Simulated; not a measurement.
## Band gap of Si2MoAs4 (MoSi2N4-type monolayer) from density functionals to GW

Wanted: a ladder of band gaps for Si2MoAs4 (MoSi2N4-type monolayer), cheapest first.

Calculated with an electronic-structure code; density functionals, hybrids and G0W0, plane waves, PAW.

### Step 1. Starting point

The cell holds 7 atoms: 1 Mo, 4 As and 2 Si. Cell: a = 3.620 Å, b = 3.620 Å, c = 43.000 Å, α = 90.0°, β = 90.0°, γ = 120.0°. Vacuum lies along c.

The structure was relaxed with PBE. The runs that relaxed it are not among those shown. The Coulomb interaction is cut off across the vacuum.

### Step 2. PBE on the 6×6×1 mesh

The cheap functional maps the bands first; the places of the edges decide which points the dearer methods must see.

This step: DFT, PBE, plane waves, PAW; PAW set soft_1.

The input, input.yaml:

```yaml
crystal:
  lattice:
    - [3.620359107, 0.0, 0.0]
    - [-1.8101795535, 3.1353229575, 0.0]
    - [0.0, 0.0, 43.0]
  atoms:
    - { symbol: Mo, position: [0.0, 0.0, 0.5] }
    - { symbol: As, position: [0.3333333333, 0.6666666667, 0.5347391276] }
    - { symbol: As, position: [0.3333333333, 0.6666666667, 0.4652608724] }
    - { symbol: Si, position: [0.3333333333, 0.6666666667, 0.5894971082] }
    - { symbol: Si, position: [0.3333333333, 0.6666666667, 0.4105028918] }
    - { symbol: As, position: [0.6666666667, 0.3333333333, 0.615340177] }
    - { symbol: As, position: [0.6666666667, 0.3333333333, 0.384659823] }
  periodic: [true, true, false]
kpoints:
  mp_grid: { grid: [6, 6, 1] }
  band_path:
    path:
      - [0, 0, 0]
      - [0.5, 0, 0]
      - [0.3333333333333, 0.3333333333333, 0]
      - [0, 0, 0]
    npoints: 10
hamiltonian:
  xc: pbe
  pseudopotentials: { kind: paw, paw: { folder: soft_1 } }
scf:
  occupations: { method: fermi_dirac, width: 0.02 }
  n_extra_bands: 6
output:
  eigenvalues: true
  forces: true
  stress: true
  write_density: true
  write_potential: true
  elf: true
  volumetric_format: npy
```

The run is started by

```console
$ dft run input.yaml --threads 4 --pin off --max-ram 17510MiB --backend cpu --events-out ev --progress --plain --runs-dir out
```

Numbers of over 12 decimals in the logs are rounded to 6 here.

The log of the run:

```text
scf.n_extra_bands = 6 over 41 filled bands (N_el = 82.0): the run solves 47 bands
Engine: dft, aarch64-unknown-linux-gnu
Pseudopotentials: kind: paw
Pseudopotential: Mo, paw, valence charge 14, recommended cutoff 420 eV (normal), soft_1/Mo.paw
Pseudopotential: As, paw, valence charge 15, recommended cutoff 420 eV (normal), soft_1/As.paw
Pseudopotential: Si, paw, valence charge 4, recommended cutoff 420 eV (normal), soft_1/Si.paw
Functional definition: PBE
  parameter kappa = 0.804
  parameter beta = 0.066725
  exchange = pbe_x(kappa = kappa, mu = beta*pi^2/3)
  correlation = pbe_c(beta = beta)
Crystal: 7 atoms, lattice volume = 488.093 Å³
Basis set: ecut = 420 eV, 9407 PW (Γ), exchange–correlation on 50×50×576 points (8 copies of the dense FFT grid, shifted against one another)
Bands: 47, of which v1, the nominal top of the filled ones, is band 41 counted from 1 (40 counted from 0)
Symmetry: 12 space group operations
Space group: P-6m2 (ITA 187), of the structure as read, at distance tolerance 7.9e-5 Å
k-points: 7 of 36 (time reversal used)
Non-local potential: Mo, projectors of the file, l = 0: 3, l = 1: 2, l = 2: 2, l = 3: 1
Non-local potential: As, projectors of the file, l = 0: 2, l = 1: 2, l = 2: 3, l = 3: 1
Non-local potential: Si, projectors of the file, l = 0: 2, l = 1: 2, l = 2: 1
PAW form: soft (Blöchl's): semilocal exchange-correlation on the pseudo side does not see the compensation charge
PAW one-centre angular grid: Mo, 590 points (default); XC on 64 Gauss nodes
PAW one-centre angular grid: As, 590 points (default); XC on 64 Gauss nodes
PAW one-centre angular grid: Si, 110 points (default); XC on 64 Gauss nodes
Initial density: superposition of atomic densities (neutral atoms: chi_scale 0, normalization atom)
Initial wavefunctions: pseudopotential atomic-orbital guess
Functional: x = pbe(κ = 0.804, μ = 0.219515), c = pbe(β = 0.066725)
SCF iter   1: F=—  HF=-25654.129263 eV  |F-HF|=—  |Δ(HF+E_count)|=         —  Δρ=2.94e-2  dr2=5.63e0  ethr=3.10e-3  ⟨swp⟩=12.6  Hψ=1817  notcnv=0
preconditioner: auto → Resta (q_TF=auto, 2.027 Å⁻¹)  ε∞=2.6  [insulator: Δε(μ)=0.592 eV  Ē_g=7.668 eV  σ=0.020 eV  W_gap=1.00  n_scr=56 (ndim 8)  ℏωp=9.8 eV  f_vac=0.679  D(μ)=0.00/eV (n_scr^D=0)  ε∞_Penn≈2.6  vacuum switching on, ρ_ref=4.3e-3 e/Å³]
SCF iter   2: F=—  HF=-25653.570256 eV  |F-HF|=—  |Δ(HF+E_count)|=   5.59e-1  Δρ=1.94e-2  dr2=5.50e0  ethr=3.10e-3  ⟨swp⟩=4.4  Hψ=866  notcnv=0  defer=10
preconditioner: auto → LDOS  [insulator: Δε(μ)=0.196 eV  Ē_g=7.209 eV  σ=0.020 eV  W_gap=0.98  n_scr=56 (ndim 8)  ℏωp=9.8 eV  f_vac=0.679  D(μ)=0.11/eV (n_scr^D=2)  ε∞_Penn≈2.8  β→1.0]
SCF iter   3: F=—  HF=-25653.041080 eV  |F-HF|=—  |Δ(HF+E_count)|=   5.29e-1  Δρ=7.37e-3  dr2=7.77e-1  ethr=3.10e-3  ⟨swp⟩=4.1  Hψ=662  notcnv=0  defer=8
SCF iter   4: F=—  HF=-25652.959514 eV  |F-HF|=—  |Δ(HF+E_count)|=   8.16e-2  Δρ=2.55e-3  dr2=7.82e-2  ethr=9.48e-4  ⟨swp⟩=5.1  Hψ=681  notcnv=0  defer=7
SCF iter   5: F=—  HF=-25652.957924 eV  |F-HF|=—  |Δ(HF+E_count)|=   1.59e-3  Δρ=1.44e-3  dr2=1.54e-1  ethr=9.53e-5  ⟨swp⟩=4.9  Hψ=658  notcnv=0  defer=7
SCF iter   6: F=—  HF=-25652.940895 eV  |F-HF|=—  |Δ(HF+E_count)|=   1.70e-2  Δρ=4.45e-4  dr2=9.60e-4  ethr=9.53e-5  ⟨swp⟩=4.1  Hψ=542  notcnv=0  defer=7
SCF iter   7: F=—  HF=-25652.940768 eV  |F-HF|=—  |Δ(HF+E_count)|=   1.26e-4  Δρ=2.09e-4  dr2=1.58e-4  ethr=1.17e-6  ⟨swp⟩=3.6  Hψ=696  notcnv=0  defer=7
SCF iter   8: F=—  HF=-25652.940853 eV  |F-HF|=—  |Δ(HF+E_count)|=   8.43e-5  Δρ=5.03e-5  dr2=1.02e-5  ethr=1.93e-7  ⟨swp⟩=3.1  Hψ=571  notcnv=0  defer=7
SCF iter   9: F=—  HF=-25652.940952 eV  |F-HF|=—  |Δ(HF+E_count)|=   9.98e-5  Δρ=8.91e-6  dr2=9.50e-7  ethr=1.25e-8  ⟨swp⟩=3.0  Hψ=586  notcnv=0  defer=7
SCF iter  10: F=-25652.940953 eV  HF=-25652.940953 eV  |F-HF|=3.17e-8  |Δ(HF+E_count)|=   4.01e-7  Δρ=1.96e-6  dr2=3.32e-8  ethr=1.22e-10  ⟨swp⟩=24.3  Hψ=3716  notcnv=0
SCF 1 converged in 10 iterations: F = -25652.940953 eV  dr2 = 3.32e-8
[...]
NSCF: frozen V_eff on 31 k-points
WARN: The output density's exchange-correlation potential varies sharply where the density is thin. Do not read a vacuum level from v_tot or v_xc, or from such a field of the output density. On a cell that repeats whose density bears no net charge and no dipole along the vacuum's axis use v_es (v_loc + v_h of the components); under efield.dipole_correction with no amplitude use v_es + v_field, which holds any externa [...]
SCF converged after 10 iterations
Free energy (F): -25652.940953 eV
Harris-Foulkes:  -25652.940953 eV  (|F-HF|=3.17e-8)
Internal energy: -25652.940953 eV  (E = F + TS)
E sigma→0 (E₀):  -25652.940953 eV
Entropy (-TS):   -0.000000 eV (-0.000 meV/atom)
Fermi energy:    -4.540039 eV
--- Per-component energies (eV) ---
  E_band       = -2313.414194
  E_kinetic    = 892.226394
  E_local      = -377418.559096  (includes V_loc(G=0)·N_el)
  E_nonlocal   = -1377.458320
  E_hartree    = 188406.502070
  E_xc         = -569.823703
  E_vxc        = -608.987212  (∫ρ·V_xc dr)
  E_paw        = -12289.677233  (= ΣΔE_a)
  E_vpaw       = -613.583547  (= ΣTr[D̂ρ^β])
  E_aug_tail   = 0.000093  (compensation charges beyond the density's cutoff)
  E_ewald      = 176703.848843
  E_smearing   = -0.000000  (= −TS)
  E_closure    = -0.000000  (closes the sum)
  Σ components = -25652.940953   (vs F -25652.940953, Δ=0.00e0)
--- Forces (eV/Å), atoms counted from 1 ---
  atom   1  Mo     0.00000000    -0.00000000     0.00000000
  atom   2  As     0.00000000    -0.00000000     0.00046822
  atom   3  As    -0.00000000    -0.00000000    -0.00046822
  atom   4  Si    -0.00000000    -0.00000000     0.00042928
  atom   5  Si    -0.00000000    -0.00000000    -0.00042928
  atom   6  As     0.00000000     0.00000000    -0.00477641
  atom   7  As     0.00000000     0.00000000     0.00477641
  max |Σ_I F_I| component: 9.61e-17 eV/Å
--- 2D stress c σ (N/m, compression-positive) ---
        0.001421       0.000000       0.000000
        0.000000       0.001421       0.000000
        0.000000       0.000000       0.000000
  P = ½ c Tr σ = 0.0014 N/m
--- Band table (eV; the first three rows and the last of 7) ---
  k-point 0: bands = [... 37 lower, -5.5586, -5.5174, -5.5174, -5.0331, -2.4875, -2.4836, -2.1939, -2.1939, ... 2 higher]
  k-point 1: bands = [... 37 lower, -6.1569, -6.0413, -5.7801, -5.2157, -2.9715, -2.9077, -2.1744, -2.0195, ... 2 higher]
  k-point 2: bands = [... 37 lower, -6.7220, -6.0989, -6.0356, -5.6597, -3.4615, -3.2898, -3.2276, -3.0027, ... 2 higher]
  k-point 6: bands = [... 37 lower, -6.6913, -6.6870, -6.5752, -4.8367, -4.2434, -3.8263, -2.8987, -2.4818, ... 2 higher]
```

The job ended after 17 s (4 threads of Arm Neoverse V1, shared host; peak memory 1.1 GiB).

The column dr2 measures how far the density is from self-consistency, as an energy; F and HF (Harris–Foulkes) agree once it is small.

This step gave:

```
filled bands                    : 41
gap                             : 0.5934 eV
valence top at                  : K
conduction bottom at            : K
least direct gap                : 0.5934 eV
cell height                     : 43 Å
thickness between outer atoms   : 9.919 Å
ionisation potential (top face) : 4.837 eV
electron affinity (top face)    : 4.243 eV
```

The gap is direct, at (0.333, 0.333, 0.000).

### Step 3. PBE+SOC on the 9×9×1 mesh

The many-body steps leave out spin-orbit coupling, so its effect is taken from a two-component run, with twice the bands.

This step: DFT, PBE with spin-orbit coupling, plane waves, PAW; PAW set soft_1.

Edit input.yaml of step 2 so:

```diff
@@ -15,3 +15,3 @@
 kpoints:
-  mp_grid: { grid: [6, 6, 1] }
+  mp_grid: { grid: [9, 9, 1] }
   band_path:
@@ -25,6 +25,9 @@
   xc: pbe
-  pseudopotentials: { kind: paw, paw: { folder: soft_1 } }
+  pseudopotentials: { kind: paw_fr, paw: { folder: soft_1 } }
 scf:
   occupations: { method: fermi_dirac, width: 0.02 }
-  n_extra_bands: 6
+  n_extra_bands: 12
+magnetization:
+  noncollinear: true
+  spin_orbit: true
 output:
@@ -33,5 +36 @@
   stress: true
-  write_density: true
-  write_potential: true
-  elf: true
-  volumetric_format: npy
```

The log of the run:

```text
[...]
non-collinear run that drives no moment, with spin-orbit: no starting moment large enough to seed its density (crystal.atoms[].spin), no starting occupations that ask for one, no magnetisation constraint and no magnetic field, so the semilocal B_xc is pinned to zero
Crystal: 7 atoms, lattice volume = 488.093 Å³
Basis set: ecut = 420 eV, 9407 PW (Γ), exchange–correlation on 50×50×576 points (8 copies of the dense FFT grid, shifted against one another)
Bands: 94, of which v1, the nominal top of the filled ones, is band 82 counted from 1 (81 counted from 0)
Symmetry: 12 space group operations + 12 with time reversal
[...]
k-points: 12 of 81 (time reversal used)
Projection manifold: j_resolved (fully-relativistic pseudo-atomic orbitals)
[...]
atom   3  As    -0.00000000    -0.00000000     0.00303173
  atom   4  Si     0.00000000    -0.00000000    -0.01279856
  atom   5  Si    -0.00000000    -0.00000000     0.01279856
  atom   6  As     0.00000000     0.00000000     0.01549034
  atom   7  As     0.00000000     0.00000000    -0.01549034
  max |Σ_I F_I| component: 6.80e-17 eV/Å
--- 2D stress c σ (N/m, compression-positive) ---
       -0.136223       0.000000       0.000000
        0.000000      -0.136223       0.000000
        0.000000       0.000000       0.000000
  P = ½ c Tr σ = -0.1362 N/m
--- Band table (eV; the first three rows and the last of 12) ---
  k-point 0: bands = [... 78 lower, -5.4396, -5.4396, -5.0172, -5.0172, -2.4940, -2.4940, -2.4886, -2.4886, ... 8 higher]
  k-point 1: bands = [... 78 lower, -5.6995, -5.6995, -5.0727, -5.0727, -2.6821, -2.6821, -2.6592, -2.6592, ... 8 higher]
  k-point 2: bands = [... 78 lower, -5.9096, -5.9096, -5.4008, -5.4008, -3.1843, -3.1843, -3.0330, -3.0330, ... 8 higher]
  k-point 11: bands = [... 78 lower, -6.5842, -6.5782, -4.9324, -4.7511, -4.2525, -4.2363, -3.8891, -3.7748, ... 8 higher]
[key lines of the parts left out:]
SCF converged after 10 iterations
Magnetization: |M| = 0.0000 μB,  M = (+0.0000, +0.0000, +0.0000) μB
Free energy (F): -25654.647246 eV
Fermi energy:    -4.505481 eV
```

The job ended after 3.1 min (4 threads; peak memory 3.7 GiB).

This step gave:

| Quantity | Value |
| --- | --- |
| filled bands | 82 |
| gap | 0.4985 eV |
| valence top at | K |
| conduction bottom at | K |
| least direct gap | 0.4985 eV |
| cell height | 43 Å |
| thickness between outer atoms | 9.919 Å |
| ionisation potential (top face) | 4.751 eV |
| electron affinity (top face) | 4.252 eV |

The gap stands −0.09 eV against PBE.

### Step 4. r2SCAN on the 9×9×1 mesh

r2SCAN sits between gradient functionals and hybrids in what it does to gaps, at little more than semilocal cost.

This step: DFT, r2SCAN, plane waves, PAW; PAW set soft_1.

input.yaml, the sections that differ from step 3:

```yaml
kpoints:
  mp_grid: { grid: [9, 9, 1] }
  band_path:
    path: [[0.0, 0.0, 0.0], [0.5, 0.0, 0.0], [0.3333333333, 0.3333333333, 0.0]]
    npoints: 1
hamiltonian:
  xc: r2scan
  pseudopotentials: { kind: paw, paw: { folder: soft_1 } }
scf:
  occupations: { method: fixed }
  n_extra_bands: 6
# crystal, output: as in step 3
# magnetization: removed
```

The log of the run:

```text
[...]
Crystal: 7 atoms, lattice volume = 488.093 Å³
Basis set: ecut = 500 eV, 12517 PW (Γ), exchange–correlation on 108×108×1280 points (64 copies of the dense FFT grid, shifted against one another)
Bands: 47, of which v1, the nominal top of the filled ones, is band 41 counted from 1 (40 counted from 0)
Symmetry: 12 space group operations
[...]
k-point 0: bands = [... 37 lower, -5.8556, -5.8063, -5.8063, -5.2422, -2.2791, -2.2791, -2.2448, -2.2382, ... 2 higher]
  k-point 1: bands = [... 37 lower, -6.1857, -6.0894, -6.0116, -5.3017, -2.6941, -2.6705, -2.1233, -2.0276, ... 2 higher]
  k-point 2: bands = [... 37 lower, -6.6920, -6.6165, -6.2259, -5.6267, -3.2158, -3.0173, -2.5190, -2.4394, ... 2 higher]
  k-point 11: bands = [... 37 lower, -7.0314, -7.0251, -6.8875, -5.0365, -4.3719, -3.8590, -2.8650, -2.4494, ... 2 higher]
[key lines of the parts left out:]
SCF converged after 11 iterations
Free energy (F): -25705.142376 eV
Fermi energy:    -5.036469 eV
P = ½ c Tr σ = -2.3977 N/m
```

Elapsed: 27 s, on 4 threads; peak memory 1.8 GiB; 1.7 min of CPU time.

This step gave:

- gap: 0.6646 eV
- valence top at: K
- conduction bottom at: K
- least direct gap: 0.6646 eV
- ionisation potential (top face): 5.036 eV
- electron affinity (top face): 4.372 eV

The gap stands +0.07 eV against PBE.

### Step 5. HSE06 on the 6×6×1 mesh

HSE06 mixes in a quarter of exact exchange at short range. Exchange couples all pairs of k points, which makes a full band path dear, so levels are read on the mesh and at chosen points.

This step: DFT, HSE06, plane waves, PAW; PAW set soft_1.

Edit input.yaml of step 4 so:

```diff
@@ -15,3 +15,3 @@
 kpoints:
-  mp_grid: { grid: [9, 9, 1] }
+  mp_grid: { grid: [6, 6, 1] }
   band_path:
@@ -20,3 +20,3 @@
 hamiltonian:
-  xc: r2scan
+  xc: hse06
   pseudopotentials: { kind: paw, paw: { folder: soft_1 } }
@@ -25,5 +25,4 @@
   n_extra_bands: 6
+  convergence: { dr2_threshold: 1.0e-10 }
 output:
   eigenvalues: true
-  forces: true
-  stress: true
```

The log of the run:

```text
[...]
davidson cushion auto → on  (no smearing: the cushion is to keep the highest requested band from converging to the state above it; pin scf.eigensolver.cushion to override)
Crystal: 7 atoms, lattice volume = 488.093 Å³
Basis set: ecut = 420 eV, 9407 PW (Γ)
Bands: 47, of which v1, the nominal top of the filled ones, is band 41 counted from 1 (40 counted from 0)
Symmetry: 12 space group operations
[...]
k-points: 7 of 36 (time reversal used)
[...]
k-point 0: bands = [... 37 lower, -6.0805, -6.0244, -6.0244, -5.4836, -2.0977, -2.0921, -1.9275, -1.9275, ... 2 higher]
  k-point 1: bands = [... 37 lower, -6.7247, -6.5893, -6.3122, -5.6922, -2.7731, -2.6915, -1.9240, -1.7007, ... 2 higher]
  k-point 2: bands = [... 37 lower, -7.3537, -6.6576, -6.6113, -6.1571, -3.3220, -3.0963, -3.0279, -2.8363, ... 2 higher]
  k-point 6: bands = [... 37 lower, -7.3291, -7.3075, -7.1778, -5.1431, -4.2960, -3.6372, -2.5798, -2.2754, ... 2 higher]
  the weakly bound empty levels are not read free of the cell's end (exact_exchange)
[key lines of the parts left out:]
Free energy (F): -25660.540228 eV
Fermi energy:    -5.143128 eV
```

Elapsed: 3.2 min, on 4 threads; peak memory 8.7 GiB.

This step gave:

* gap: 0.8471 eV
* valence top at: K
* conduction bottom at: K
* least direct gap: 0.8471 eV
* ionisation potential (top face): 5.143 eV
* electron affinity (top face): 4.296 eV

The gap stands +0.25 eV against PBE.

### Step 6. PBE0 on the 6×6×1 mesh

PBE0 keeps its quarter of exact exchange at all distances, which suits crystals with ε∞ near 4 best.

This step: DFT, PBE0, plane waves, PAW; PAW set soft_1.

Edit input.yaml of step 5 so:

```diff
@@ -20,3 +20,3 @@
 hamiltonian:
-  xc: hse06
+  xc: pbe0
   pseudopotentials: { kind: paw, paw: { folder: soft_1 } }
@@ -25,3 +25,2 @@
   n_extra_bands: 6
-  convergence: { dr2_threshold: 1.0e-10 }
 output:
```

The log of the run:

```text
[...]
Crystal: 7 atoms, lattice volume = 488.093 Å³
Basis set: ecut = 420 eV, 9407 PW (Γ)
Bands: 47, of which v1, the nominal top of the filled ones, is band 41 counted from 1 (40 counted from 0)
Symmetry: 12 space group operations
[...]
k-points: 7 of 36 (time reversal used)
[...]
k-point 0: bands = [... 37 lower, -6.4189, -6.3596, -6.3596, -5.8314, -1.7695, -1.7631, -1.5799, -1.5799, ... 2 higher]
  k-point 1: bands = [... 37 lower, -7.0723, -6.9359, -6.6580, -6.0457, -2.4378, -2.3580, -1.5662, -1.3503, ... 2 higher]
  k-point 2: bands = [... 37 lower, -7.7193, -7.0078, -6.9757, -6.5172, -2.9790, -2.7603, -2.6935, -2.4917, ... 2 higher]
  k-point 6: bands = [... 37 lower, -7.6978, -7.6752, -7.5409, -5.4377, -4.0086, -3.3026, -2.2206, -1.9295, ... 2 higher]
  the weakly bound empty levels are not read free of the cell's end (exact_exchange)
[key lines of the parts left out:]
Free energy (F): -25660.322908 eV
Fermi energy:    -5.437684 eV
```

It took 3.1 min on 4 threads; peak memory 8.7 GiB.

Numbers from this step:

- gap: 1.429 eV
- valence top at: K
- conduction bottom at: K
- least direct gap: 1.429 eV
- ionisation potential (top face): 5.438 eV
- electron affinity (top face): 4.009 eV

The gap stands +0.84 eV against PBE.

(Continued in part 2 of 2.)

[Paths, hosts, dates, memory and timing lines, banners, echoed tables and standing remarks are left out of the program output.]

[Logs are printed without paths, hosts, clocks, repeated set-up lines and the standing remarks that a program may print on its own settings, such as how far it seeks lower states.]

[Runs of the session that timed out or met a known fault of the program may be left out.]

[Cells called generated may have been cut or substituted from an entry of the Crystallography Open Database or the Materials Project.]

[Hosts, paths, dates, database ids (printed as entryN), source tags and the programs' standing remarks are cut or masked in the printed files.]
